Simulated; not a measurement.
# Sm (R-3m): electron–phonon coupling and resistivity, part 2 of 3

Aim: how strongly do electrons couple to phonons in Sm (R-3m), and what resistivity does that give?

DFT PBEsol, scalar-relativistic, plane waves, norm-conserving pseudopotentials, 4f of the trivalent lanthanide in the core.

So far. Step 2 (Relaxing cell and atoms): The largest force is now 0.0045 eV/Å and the largest stress component 0.019 GPa. Step 3 (Tight relaxation): The largest force is now 2.3e-4 eV/Å and the largest stress component 0.0019 GPa, small enough for phonons. The relaxed cell has a = 3.573, c = 25.756 Å (conventional setting).

**4. Phonons: q 2×2×2, k 6×6×6**

Couplings are defined for a stable lattice alone, so phonons come first.

input.yaml reads:

```yaml
crystal:
  lattice:
    - [1.7863529895, 1.0313513794, 8.5853302509]
    - [-1.7863529895, 1.0313513794, 8.5853302509]
    - [0.0, -2.0627027588, 8.5853302509]
  atoms:
    - { symbol: Sm, position: [0.0, 0.0, 0.0] }
    - { symbol: Sm, position: [0.777517375, 0.777517375, 0.777517375] }
    - { symbol: Sm, position: [0.222482625, 0.222482625, 0.222482625] }
kpoints:
  mp_grid: { grid: [6, 6, 6] }
hamiltonian:
  xc: pbesol
  pseudopotentials:
    kind: nc
    paw: { Sm: "pseudopotentials/pbe/nc/lanthanide_3plus/Sm.nc.paw" }
scf:
  occupations: { method: methfessel_paxton, width: 0.2 }
output:
  eigenvalues: true
phonons:
  method: dfpt
  qmesh: [2, 2, 2]
  temperatures: { t_max: 1000, t_step: 50 }
  qpath:
    path:
      - [[0.0, 0.0, 0.0], [0.5, 0.5, 0.5], [0.8237126, 0.1762874, 0.5]]
      - [[0.5, -0.1762874, 0.1762874], [0.5, 0.0, 0.0], [0.0, 0.0, 0.0], [0.3381437, -0.3381437, 0.0]]
      - [[0.6618563, 0.0, 0.3381437], [0.5, 0.0, 0.5], [0.0, 0.0, 0.0]]
    npoints: 10
```

The run is started by

```sh
dft run input.yaml --threads 8 --pin off --max-ram 16384MiB --backend cpu --events-out ev --progress --plain --runs-dir out
```

Numbers of over 12 decimals in the logs are rounded to 6 here.

The log of the run:

```text
[...]
Crystal: 3 atoms, lattice volume = 94.903 Å³
Basis set: ecut = 680.284656 eV, 3871 PW (Γ), exchange–correlation on 160×160×160 points (8 copies of the dense FFT grid, shifted against one another)
Bands: 21, of which v1, the nominal top of the filled ones, is band 17 counted from 1 (16 counted from 0)
Symmetry: 12 space group operations
k-points: 32 of 216
[...]
SCF iter   1: F=—  HF=-3263.886497 eV  |F-HF|=—  |Δ(HF+E_count)|=         —  Δρ=1.31e-2  dr2=2.07e-1  ethr=3.10e-3  ⟨swp⟩=5.8  Hψ=6225  notcnv=0
automatic band count: the SCF goes on with 25 bands, as 21 were too few: they end inside the smearing window of the response
[...]
SCF iter   2: F=—  HF=-3263.818100 eV  |F-HF|=—  |Δ(HF+E_count)|=   6.84e-2  S|Δr|=    0.00e0  Δρ=7.49e-3  dr2=7.61e-2  ethr=6.28e-4  ⟨swp⟩=2.0  Hψ=1332  notcnv=0
[...]
SCF iter   9: F=-3263.787702 eV  HF=-3263.787702 eV  |F-HF|=4.55e-13  |Δ(HF+E_count)|=  1.46e-10  S|Δr|=    0.00e0  Δρ=4.77e-8  dr2=1.64e-12  ethr=1.00e-12  ⟨swp⟩=11.4  Hψ=5535  notcnv=0
SCF 1 converged in 9 iterations: F = -3263.787702 eV  dr2 = 1.64e-12
phonons: the bands overlap, so this run is a metal and interpolates without the dipole-dipole term. If the crystal is really an insulator or semiconductor, its LO-TO splitting is missing
NSCF: frozen V_eff on 32 k-points
WARN: eigensolver did not converge in 2 slots of this pass, the one above among them; of largest residual over every band (k=11): 1 band(s) unlocked (lowest unlocked band 24, counted from 0; max residual 1.69e-4 eV among the unlocked bands, 1.69e-4 eV over every band); of lowest unlocked band (k=11): band 24
[...]
DFPT response loops at q = (0, 0, 0) (fractional): preconditioner auto → Kerker (q_TF=auto, 2.288 Å⁻¹) (partly filled bands, converged f_vac=0.000); β = 1.00, the filter's whole step (`scf.mixing.beta` (0.50) is not read by the response loops under this deck's `scf.mixing.preconditioner`; to damp them name `kerker` or `kerker_dos`, under which they read `scf.mixing.beta`, and type it under 1.00, their step now; both keys bind the ground state too); Broyden in place of MSR1
[...]
SCF converged after 9 iterations
Stability not checked: this state was not tested for a lower state beside it, because cold or Methfessel-Paxton smearing, or corrected tetrahedra, fill the levels in a way that the test cannot read (fill_not_monotonic; see scf.lower_state_search)
Free energy (F): -3263.787702 eV
[...]
Internal energy: -3263.789614 eV  (E = F + TS)
E sigma→0 (E₀):  -3263.788180 eV
Entropy (-TS):   0.001911 eV (0.637 meV/atom)
Fermi energy:    11.273629 eV
[...]
--- Band table (eV; the first three rows and the last of 32) ---
  k-point 0: bands = [... 13 lower, 8.9287, 8.9415, 12.2544, 12.2758, 12.6698, 12.6698, 12.9411, 12.9411, ... 4 higher]
  k-point 1: bands = [... 13 lower, 9.4608, 9.6846, 11.3104, 11.4839, 12.0713, 12.3481, 13.1035, 13.1900, ... 4 higher]
  k-point 2: bands = [... 13 lower, 9.5657, 10.1097, 10.6494, 10.7609, 11.8290, 12.6965, 12.8615, 12.9596, ... 4 higher]
  k-point 31: bands = [... 13 lower, 7.6580, 9.0990, 12.3456, 12.4376, 12.6837, 12.6837, 12.9576, 12.9576, ... 4 higher]
--- Phonons (Γ-DFPT): 4 representative perturbations + reference (Σ response iterations 10) ---
  ASR residual: 2.927e-5 → 0.000e0 eV/Å²; symmetrization residual: 3.971e-6 eV/Å²
  ASR residual per site (eV/Å²): 2.93e-5 1.91e-5 1.91e-5
  Γ frequencies (cm⁻¹): 0.00 0.00 0.00 47.35 47.35 51.39 51.39 102.71 105.42
--- Phonons (arbitrary-q DFPT): 4 irreducible q on the 2×2×2 mesh ---
  q = [0.0000, 0.0000, 0.0000] (star 1, of the zone-centre solve; hermiticity 1.94e-6, symmetrization 9.72e-14): -0.00 -0.00 0.00 47.35 47.35 51.39 51.39 102.71 105.42
  q = [0.0000, 0.0000, -0.5000] (star 3, 6 solved perturbations on 68 of 216 k-point pairs; hermiticity 1.09e-6, symmetrization 2.05e-13, the responses' own estimated error 1.8e-4 eV/Å²): 48.79 60.40 76.80 82.05 83.53 92.86 100.62 105.67 111.25
  q = [0.0000, -0.5000, -0.5000] (star 3, 4 solved perturbations in 360 linear systems a pass and spin channel, the states on 112 of 216 k-point pairs; hermiticity 7.02e-7, symmetrization 5.65e-11, the responses' own estimated error 1.8e-4 eV/Å²): 57.16 57.91 65.77 73.52 93.32 96.76 98.85 98.97 112.36
[...]
sum rule: each row above includes the acoustic sum rule's correction from the zone centre's row sums; it moved no ω² by more than (0.23 cm⁻¹)²
  mesh force constants: q→R imaginary residual 1.85e-17; ASR residual 2.927e-5 → 0.000e0 eV/Å²; symmetrization residual 8.882e-15 eV/Å²
  interpolated dispersion: 73 rows × 9 modes
  density of states and harmonic sums: on the 20×20×20 q-mesh, interpolated from the force constants of a 2×2×2 supercell (no non-analytic term)
  largest difference from the sums on the solved wave vectors: F 8.11e-2 eV, S 1.13e-4 and C_V 3.23e-5 eV/K
  zero-point energy: 0.043218 eV/cell   skipped modes (ω ≤ 0): 3   left out of the sums: 4.17e-5 of the cell's modes: C_V's classical limit lies that fraction below 3 k_B per atom; for a crystal, a wire or a layer, F and S can be off by more, and a phonons.interpolated_qmesh denser along its periods is the remedy for the sampling
```

The job ended after 2 min (8 threads of Arm Neoverse V2, shared host; peak memory 2.5 GiB; 16 min of CPU time).

Numbers from this step:

```yaml
zero_point_energy: 0.04322 eV/cell
share_of_imaginary_modes_in_the_plain_interpolation_between_solved_wavevectors: 0
highest_frequency_solved_or_plainly_interpolated: 112.4 cm⁻¹
debye_temperature_second_moment: 149 K
```

Solved on the 2×2×2 mesh alone; all other wavevectors are interpolated. The phonon branches at the labelled points (cm⁻¹):

```
     point  branch 1  branch 2  branch 3  branch 4  branch 5  branch 6  branch 7  branch 8  branch 9
         Γ         0         0         0        47        47        51        51       103       105
   halfway        17        17        30        40        40        58        58        88       108
         T        30        30        32        32        61        61        61        63       107
   halfway        47        52        56        64        78        83        86        92       104
        H2        63        78        84        86        88        93        99       100       105
jump to H0        63        78        84        86        88        93        99       100       105
   halfway        65        66        75        83        90        93        99       103       109
         L        49        60        77        82        84        93       101       106       111
   halfway        34        40        62        66        71        74        83       102       106
         Γ         0         0         0        47        47        51        51       103       105
   halfway        43        49        67        69        77        82        83       102       106
        S0        63        79        82        86        87        94        98       100       106
jump to S2        63        79        82        86        87        94        98       100       106
   halfway        57        67        77        78        91        96        98       100       110
         F        57        58        66        74        93        97        99        99       112
   halfway        41        42        58        60        72        79        80        99       106
         Γ         0         0         0        47        47        51        51       103       105
```

The phonon branches as a text plot (rows in cm⁻¹; labels by their first letter):

```
    110 | *              *******             ***    ******
    105 |* *******    *** *******************   ****      *******
    101 |*        ************  ************************** ******
     96 |         **** ***    *                *** *******
     91 | *      ****** ********              *** *********
     87 |       ****  **  **   **            *** ***     * *
     82 |        ** *********** **          ****** *      * *
     77 |  *   *** *  *********** *        ***  *** *      **
     73 |      ** * **         ***           ***   * ****** **
     68 |     **   *     *      * **     **** * *   * **   * *
     63 |   ***  **    ** **     *       ***   * **  *  ***   *
     59 | ***   ***   *   * ***   ***   ***  **    ** ***  **  *
     54 |*       * ***     *   *  **** **  *         *   **  * **
     49 |      ****         **      ****    **            ** ****
     44 |* *   **             ***        ** *              *
     40 | *   **                ** *       *                * *
     35 |  * **                  *         *                 *
     30 |   **                    *     ***
     26 | *                       ***    **                   **
     21 |  *                       *    *
     16 | *                         *  **                      *
     12 |                            * *                        *
      7 |*                           * *                        *
      2 |*                            *
         Γ  T         H|H   L         Γ         S|S    F        Γ
```

Lowest modes at the softest wavevector of the mesh. Modes at q = (0.500, 0.500, 0.500):

```
mode  frequency (cm⁻¹)
   1              29.9
   2              29.9
   3              31.8
   4              31.8
   5              60.6
   6              61.2
```

Displacements in mode 1 (29.9 cm⁻¹), the largest set to 1, in the home cell:
```
Sm1  0.05  1.00  0.00
Sm2  0.03  0.48  0.00
Sm3 -0.03 -0.48  0.00
```

Displacements in mode 6 (61.2 cm⁻¹), the largest set to 1, in the home cell:
```
Sm1 -0.13 -0.96  0.00
Sm2  0.13  1.00  0.00
Sm3 -0.13 -1.00  0.00
```

Among the solved wavevectors the lowest mode, translations apart, is 29.9 cm⁻¹, so these are real on this k mesh.

**5. Electron–phonon run: q 2×2×2, k 6×6×6, scattering 8×8×8**

The cheapest meshes give a first estimate and the cost of a run.

input.yaml, as its differences from that of step 4:

```diff
@@ -30 +30,6 @@
     npoints: 10
+  electrical_resistivity:
+    mesh: [8, 8, 8]
+    temperatures: [20.0, 50.0, 80.0, 100.0, 150.0, 200.0, 273.0, 300.0, 400.0, 500.0, 600.0, 800.0]
+  superconductivity: { mesh: [8, 8, 8], eliashberg_equations: false }
+  electron_occupations: "off"
```

The log of the run:

```text
[...]
Crystal: 3 atoms, lattice volume = 94.903 Å³
Basis set: ecut = 680.284656 eV, 3871 PW (Γ), exchange–correlation on 160×160×160 points (8 copies of the dense FFT grid, shifted against one another)
Bands: 21, of which v1, the nominal top of the filled ones, is band 17 counted from 1 (16 counted from 0)
Symmetry: 12 space group operations
k-points: 32 of 216
[...]
SCF iter   1: F=—  HF=-3263.886497 eV  |F-HF|=—  |Δ(HF+E_count)|=         —  Δρ=1.31e-2  dr2=2.07e-1  ethr=3.10e-3  ⟨swp⟩=5.8  Hψ=6225  notcnv=0
[...]
SCF iter   9: F=-3263.787702 eV  HF=-3263.787702 eV  |F-HF|=4.55e-13  |Δ(HF+E_count)|=  1.46e-10  S|Δr|=    0.00e0  Δρ=4.77e-8  dr2=1.64e-12  ethr=1.00e-12  ⟨swp⟩=11.4  Hψ=5535  notcnv=0
SCF 1 converged in 9 iterations: F = -3263.787702 eV  dr2 = 1.64e-12
[...]
Bands: 25, of which v1, the nominal top of the filled ones, is band 17 counted from 1 (16 counted from 0)
SCF iter   1: F=—  HF=-3263.886497 eV  |F-HF|=—  |Δ(HF+E_count)|=         —  Δρ=1.31e-2  dr2=2.07e-1  ethr=3.10e-3  ⟨swp⟩=5.8  Hψ=3403  notcnv=0
[...]
SCF iter   9: F=-3263.787702 eV  HF=-3263.787702 eV  |F-HF|=4.55e-13  |Δ(HF+E_count)|=  1.46e-10  S|Δr|=    0.00e0  Δρ=4.77e-8  dr2=1.64e-12  ethr=1.00e-12  ⟨swp⟩=2.3  Hψ=2679  notcnv=0
SCF 2 converged in 9 iterations: F = -3263.787702 eV  dr2 = 1.64e-12
[...]
SCF converged after 9 iterations
[...]
Free energy (F): -3263.787702 eV
[...]
Internal energy: -3263.789614 eV  (E = F + TS)
E sigma→0 (E₀):  -3263.788180 eV
Entropy (-TS):   0.001911 eV (0.637 meV/atom)
Fermi energy:    11.273629 eV
[...]
--- Band table (eV; the first three rows and the last of 32) ---
  k-point 0: bands = [... 13 lower, 8.9287, 8.9415, 12.2544, 12.2758, 12.6698, 12.6698, 12.9411, 12.9411, ... 4 higher]
  k-point 1: bands = [... 13 lower, 9.4608, 9.6846, 11.3104, 11.4839, 12.0713, 12.3481, 13.1035, 13.1900, ... 4 higher]
  k-point 2: bands = [... 13 lower, 9.5657, 10.1097, 10.6494, 10.7609, 11.8290, 12.6965, 12.8615, 12.9596, ... 4 higher]
  k-point 31: bands = [... 13 lower, 7.6580, 9.0990, 12.3456, 12.4376, 12.6837, 12.6837, 12.9576, 12.9576, ... 4 higher]
[...]
ASR residual: 3.588e-5 → 0.000e0 eV/Å²; symmetrization residual: 2.255e-8 eV/Å²
  ASR residual per site (eV/Å²): 3.59e-5 1.34e-5 1.34e-5
  Γ frequencies (cm⁻¹): 0.00 0.00 0.00 47.35 47.35 51.39 51.39 102.71 105.41
--- Phonons (arbitrary-q DFPT): 4 irreducible q on the 2×2×2 mesh ---
[...]
interpolated dispersion: 73 rows × 9 modes
[...]
--- Electrical resistivity: potentials and phonons of a 2×2×2 supercell ---
  scattering by harmonic phonons alone, with no dipole-dipole term; scattering by other electrons, impurities, surfaces and spin disorder is left out, and so is spin–orbit coupling
  the resistivity is that of a variational response, whose dependence on the energy is improved iteratively
  at the Fermi level of each mesh (of a tensor a third of its trace):
           mesh   spin    states/(eV spin)  plasma energy (eV)         λ      λ_tr    ħω_log (meV)
          8×8×8                     1.8301              4.2371    0.6699    0.6736           8.977
          4×4×4                     1.6542              3.5707    0.6142    0.6203           9.170
  resistivity on the deck's mesh, µΩ·cm:
     T (K)       trace/3  mesh converged            xx            yy            zz    lowest order   relaxation time
     20.00     3.6239e-1              no     3.9804e-1     3.9805e-1     2.9107e-1       5.3831e-1         3.7948e-1
     50.00      4.8645e0              no      5.4724e0      5.4724e0      3.6487e0        5.2684e0          4.9375e0
     80.00      1.0316e1              no      1.1651e1      1.1651e1      7.6452e0        1.0621e1          1.0436e1
    100.00      1.3766e1              no      1.5564e1      1.5564e1      1.0168e1        1.4060e1          1.3919e1
    150.00      2.2002e1              no      2.4917e1      2.4917e1      1.6173e1        2.2365e1          2.2242e1
    200.00      2.9990e1              no      3.3998e1      3.3998e1      2.1975e1        3.0463e1          3.0319e1
    273.00      4.1483e1              no      4.7065e1      4.7065e1      3.0319e1        4.2137e1          4.1952e1
    300.00      4.5709e1              no      5.1866e1      5.1866e1      3.3396e1        4.6433e1          4.6231e1
    400.00      6.1321e1              no      6.9559e1      6.9560e1      4.4844e1        6.2326e1          6.2058e1
    500.00      7.6926e1              no      8.7157e1      8.7157e1      5.6464e1        7.8264e1          7.7900e1
    600.00      9.2574e1              no      1.0469e2      1.0469e2      6.8332e1        9.4323e1          9.3809e1
    800.00      1.2411e2              no      1.3969e2      1.3969e2      9.2936e1        1.2698e2          1.2592e2
  mean free path at 20 K (of a tensor a third of its trace): 412 nm by what each carries, 337 by the Fermi surface alone
  Hall coefficient in a weak field at 20 K (a third of the trace): -6.176e-11 m³/C (how far it moves between the two finest meshes is not known); by each state's relaxation time: -6.556e-11 m³/C; by a constant relaxation time: -7.242e-11 m³/C
[...]
the resistivity times a path that all electrons share, by the Fermi surface of the deck's mesh alone (a third of the trace): 1.226e-15 Ω·m²
  not converged in the mesh (λ; λ_tr; the resistivity at 20 K by 22.52 %; the resistivity at 50 K by 31.26 %; the resistivity at 80 K by 34.01 %; the resistivity at 100 K by 34.71 %; the resistivity at 150 K by 35.65 %; the resistivity at 200 K by 36.29 %; the resistivity at 273 K by 37.02 %; the resistivity at 300 K by 37.25 %; the resistivity at 400 K by 38.03 %; the resistivity at 500 K by 38.84 %; the resistivity [...]
  vibrations of 8 cells: unjudged by the run; compare a larger repeat
  the changes of the potential over all sites missed a rigid shift's by 0.00 % (the site terms' by 0.00 %)
  between the force constants' wavevectors the phonons are obtained by Fourier interpolation alone: phonons.electron_occupations is off
--- Superconductivity: potentials and phonons of a 2×2×2 supercell ---
  pairing by harmonic phonons, in the closed forms alone; spin fluctuations are left out, and so is spin–orbit coupling
           mesh         λ    ħω_log (meV)  μ* declared at (meV)
          8×8×8    0.6699           8.977                9.744
          4×4×4    0.6142           9.170                9.906
  λ by the species' shares of the modes' patterns: Sm 0.6699
  transition temperature on the deck's mesh (K), isotropic and anisotropic, restricted to the Fermi surface (FSR) and over the full bandwidth (FBW), and the last with the density of states resolved in a narrower window:
        μ*   McMillan   Allen–Dynes      iso. FSR      iso. FBW    aniso. FSR    aniso. FBW  narrow window
      0.08      3.835         3.969             -             -             -             -              -
      0.10      3.245         3.349             -             -             -             -              -
      0.12      2.694         2.773             -             -             -             -              -
      0.13      2.435         2.503             -             -             -             -              -
      0.14      2.187         2.246             -             -             -             -              -
      0.16      1.729         1.773             -             -             -             -              -
      0.20      0.975         0.996             -             -             -             -              -
  not judged without the Eliashberg equations: between neighbouring meshes, the two finest first, λ moves by 8.32 %
  vibrations of 8 cells: unjudged by the run; compare a larger repeat
[...]
```

The job ended after 4.9 min (8 threads; peak memory 3 GiB).

This step gave:

* resistivity at 300 K: 45.71 μΩ cm, mean of the axes
* coupling constant λ: 0.6699
* density of states at the Fermi level: 1.83 states/eV a spin and cell
* log mean phonon energy ħω_log: 8.977 meV
* transport coupling constant λ_tr: 0.6838, 0.6838, 0.6531 (xx, yy, zz)
* Drude plasma energy: 3.951, 3.951, 4.757 eV (xx, yy, zz)
* resistivity times mean free path: 13.64, 13.64, 9.499 × 10⁻¹⁶ Ω m² (xx, yy, zz)
* second-moment phonon energy ħω₂: 9.744 meV

Solved on the 2×2×2 mesh alone; all other wavevectors are interpolated. Phonon branches along the path, in cm⁻¹:

(Unchanged from step 4.)

The phonon branches as a text plot (rows in cm⁻¹; labels by their first letter):

```
    110 | *              *******             ***    ******
    105 |* *******    *** *******************   ****      *******
    101 |*        ************  ************************** ******
     96 |         **** ***    *                *** *******
     91 | *      ****** ********              *** *********
     87 |       ****  **  **   **            *** ***     * *
     82 |        ** *********** **          ****** *      * *
     77 |  *   *** *  *********** *        ***  *** *      **
     73 |      ** * **         ***           ***   * ****** **
     68 |     **   *     *      * **     **** * *   * **   * *
     63 |   ***  **    ** **     *       ***   * **  *  ***   *
     59 | ***   ***   *   * ***   ***   ***  **    ** ***  **  *
     54 |*       * ***     *   *  **** **  *         *   **  * **
     49 |      ****         **      ****    **            ** ****
     44 |* *   **             ***        ** *              *
     40 | *   **                ** *       *                * *
     35 |  * **                  *         *                 *
     30 |   **                    *     ***
     26 | *                       ***    **                   **
     21 |  *                       *    *
     16 | *                         *  **                      *
     12 |                            * *                        *
      7 |*                           * *                        *
      2 |*                            *
         Γ  T         H|H   L         Γ         S|S    F        Γ
```

[end of part 2 of 3]

[Logs are printed without paths, hosts, clocks, repeated set-up lines and the standing remarks that a program may print on its own settings, such as how far it seeks lower states.]

[Hosts, paths, dates, database ids (printed as entryN), source tags and the programs' standing remarks are cut or masked in the printed files.]
